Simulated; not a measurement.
# Departure from Vegard's rule in the lattice constant c of wurtzite Ga₁₋ₓAlₓN

The aluminium content of a Ga₁₋ₓAlₓN layer is often read from its lattice constant c, measured by X-ray diffraction, on the assumption that c runs linearly between GaN and AlN. If the true curve is bent, the composition comes out wrong. This note finds the bend from calculated cells, tests it on a composition left out of the fit, and converts it into an error in x.

## From the straight rule to the bowing

Vegard's rule joins the two end compounds by a chord:

$$c_V(x)=(1-x)c_0+xc_1 .$$

Let $D(x)=c(x)-c_V(x)$ be the departure from it. The lowest polynomial that can describe a bend is quadratic, $D=\alpha+\beta x+\gamma x^2$. Since the chord is exact at both ends, $D(0)=0$ gives $\alpha=0$, and $D(1)=0$ gives $\gamma=-\beta$. Hence $D=\beta x(1-x)$. With the customary name $b_c=-\beta$,

$$c(x)=(1-x)c_0+xc_1-b_c\,x(1-x).$$

The approximation is the neglect of higher powers, which makes the departure symmetric about $x=1/2$. A negative $b_c$ puts c above the chord.

To find $b_c$ from several cells, set $w_i=x_i(1-x_i)$ and $\Delta_i=c_V(x_i)-c(x_i)$. The model says $\Delta_i=b_cw_i$, a line through the origin. With equal weights, the sum of squared misses is

$$S(b_c)=\sum_i(\Delta_i-b_cw_i)^2 ,$$

and its minimum follows from

$$\frac{dS}{db_c}=-2\sum_i w_i(\Delta_i-b_cw_i)=0
\quad\Rightarrow\quad
b_c=\frac{\sum_i w_i\Delta_i}{\sum_i w_i^2}.$$

## The error in composition

Reading a measured c by the straight rule gives an apparent composition

$$x_V=\frac{c(x)-c_0}{c_1-c_0}=x-\frac{b_c\,x(1-x)}{c_1-c_0}.$$

The error is therefore

$$\delta x=x_V-x=-\frac{b_c\,x(1-x)}{c_1-c_0}.$$

It is largest at $x=1/2$, where $x(1-x)=1/4$.

## Fitting the calculated cells

| quantity | symbol | value | unit | origin |
| --- | --- | --- | --- | --- |
| lattice constant c at x = 0 | $c_0$ | 5.1856 | Å | computed [1] |
| lattice constant c at x = 1 | $c_1$ | 4.9833 | Å | computed [1] |
| composition of the withheld cell | $x^*$ | 0.25 | – | imposed in the run |

[1] Computed: unnamed code, plane waves, PAW, PBEsol, cells and atoms relaxed, 8 mixed sites a cell.

All lattice constants here are computed with the PBEsol functional, with cells and atoms relaxed at zero pressure. The cell at $x^*=0.25$ is kept out of the fit.

Lattice constant c, the chord between the ends, and Δ = chord less value, against w = x(1 − x) (computed: unnamed code, plane waves, PAW, PBEsol, cells and atoms relaxed, 8 mixed sites a cell):

| x | c (Å) | chord | w | Δ (Å) | w² | w·Δ |
| --- | --- | --- | --- | --- | --- | --- |
| 0.125 | 5.1643 | 5.1603 | 0.1094 | −0.0040 | 0.01197 | −0.0004376 |
| 0.375 | 5.1183 | 5.1097 | 0.2344 | −0.0086 | 0.05494 | −0.0020158 |
| 0.500 | 5.0952 | 5.0845 | 0.2500 | −0.0108 | 0.06250 | −0.0027000 |
| 0.625 | 5.0687 | 5.0592 | 0.2344 | −0.0096 | 0.05494 | −0.0022502 |
| 0.750 | 5.0425 | 5.0339 | 0.1875 | −0.0086 | 0.03516 | −0.0016125 |
| 0.875 | 5.0145 | 5.0086 | 0.1094 | −0.0059 | 0.01197 | −0.0006455 |
| sum |  |  |  |  | 0.23148 | −0.0096616 |

The differences Δ were rounded after subtraction, so at $x=0.500$ and $0.625$ they differ by one unit in the last digit from what the printed columns give. The two sums yield

$$b_c=\frac{-0.0096616\ \text{Å}}{0.23148}=-0.0417\ \text{Å}.$$

The calculated c thus lies above the chord. This is not what a linear change of shape would produce. AlN has both a smaller a and a smaller c/a than GaN, and the product of two linearly falling quantities lies below its chord. In the relaxed cells it is c/a that bends upward, while a lies slightly below its own chord. The bowing of a thus has the opposite sign, and this $b_c$ cannot be carried over to it.

## The withheld composition

Vegard's rule gives

$$c_V^*=(1-0.25)\times5.1856\ \text{Å}+0.25\times4.9833\ \text{Å}=5.1350\ \text{Å}.$$

With the bowing,

$$c^*=5.1350\ \text{Å}-(-0.0417\ \text{Å})\times0.25\times(1-0.25)=5.1428\ \text{Å}.$$

## The error at the middle of the range

At $x=1/2$,

$$\delta x=-\frac{-0.0417\ \text{Å}}{4\,(4.9833-5.1856)\ \text{Å}}=-0.052 .$$

The straight rule reports too little aluminium: a relaxed alloy with $x=0.500$ would be read as about 0.45.

## How well the parabola holds

| quantity | model | reference value | unit | model less reference |
| --- | --- | --- | --- | --- |
| c at the withheld composition, Vegard's rule | 5.1350 | 5.1415 (a) | Å | −0.0065 |
| c at the withheld composition, with the bowing | 5.1428 | 5.1415 (a) | Å | +0.0013 |

(a) Full calculation of the withheld cell, as in [1].

The reference is a full calculation of the withheld cell at the same level of theory, not a measurement. The bowing term removes about four fifths of the miss left by Vegard's rule. The remainder is about as large as the largest miss of the parabola at the compositions to which it was fitted, roughly 0.001 Å.

Those misses do show a pattern. Compositions x and 1 − x share the same w, so the model gives them the same Δ. In the table, the aluminium-rich member of each pair departs further: 0.0059 against 0.0040 Å for the outer pair, and 0.0096 against 0.0086 Å for the inner one. The withheld cell departs by 0.0065 Å, its partner at $x=0.750$ by 0.0086 Å. A symmetric parabola splits such a difference and so overshoots on the gallium-rich side by about 0.001 Å, which is most of the remaining miss.

Whether a truly random alloy has this skew is left open. Each composition is represented by one small periodic cell, and at $x=0.125$ and $0.875$ the cell holds a single minority atom, repeated in perfect order. The withheld cell has the same limitation, so the comparison tests the interpolation but not a bias common to all the small cells.

The functional's error in the end points matters less, because $b_c$ is a difference between cells treated alike. For reading a measurement, it is best to take measured values of $c_0$ and $c_1$ and only the bowing from the calculation.

## Rule of thumb

For relaxed wurtzite Ga₁₋ₓAlₓN, these cells put c above Vegard's line by about 0.01 Å at mid-composition. An aluminium fraction read from c by the straight rule should be raised by about

$$0.2\,x_V(1-x_V),$$

that is, by 0.05 near the middle and less towards either end. Using $x_V$ in place of the true x changes the correction by less than 0.005. A scatter of 0.001 Å in c also amounts to about 0.005 in x, so the second decimal of the corrected composition is already uncertain by about half a unit, before any bias of the small cells.

The rule does not apply directly to a strained layer. A film grown coherently on GaN is stretched in the plane, which shortens c and makes the aluminium content look too high, opposite to the effect of the bowing. That strain must be removed, using a measured in-plane lattice constant and the elastic constants, before the correction is made.

Measured cost of this study's runs, whether or not they are used above (cell relaxation and bands, PBEsol, 16 atoms, k-mesh 5×5×5, cutoff 600 eV), on shared hosts:

| formula | hardware | wall time |
| --- | --- | --- |
| GaN | 4 threads of Arm Neoverse V1 | 71 s |
| AlGa7N8 | 4 threads of Arm Neoverse V1 | 97 s |
| AlGa3N4 | 4 threads of AMD EPYC 7B13 (Zen 3) | 99 s |
| Al3Ga5N8 | 4 threads of Arm Neoverse V1 | 2.9 min |
| AlGaN2 | 4 threads of Intel Xeon Platinum 8581C at 2.10GHz (Emerald Rapids) | 67 s |
| Al5Ga3N8 | 4 threads of AMD EPYC 9B14 (Zen 4) | 69 s |
| Al3GaN4 | 4 threads of Arm Neoverse V1 | 83 s |
| Al7GaN8 | 4 threads of Arm Neoverse V2 | 44 s |
| AlN | 4 threads of Arm Neoverse V2 | 24 s |
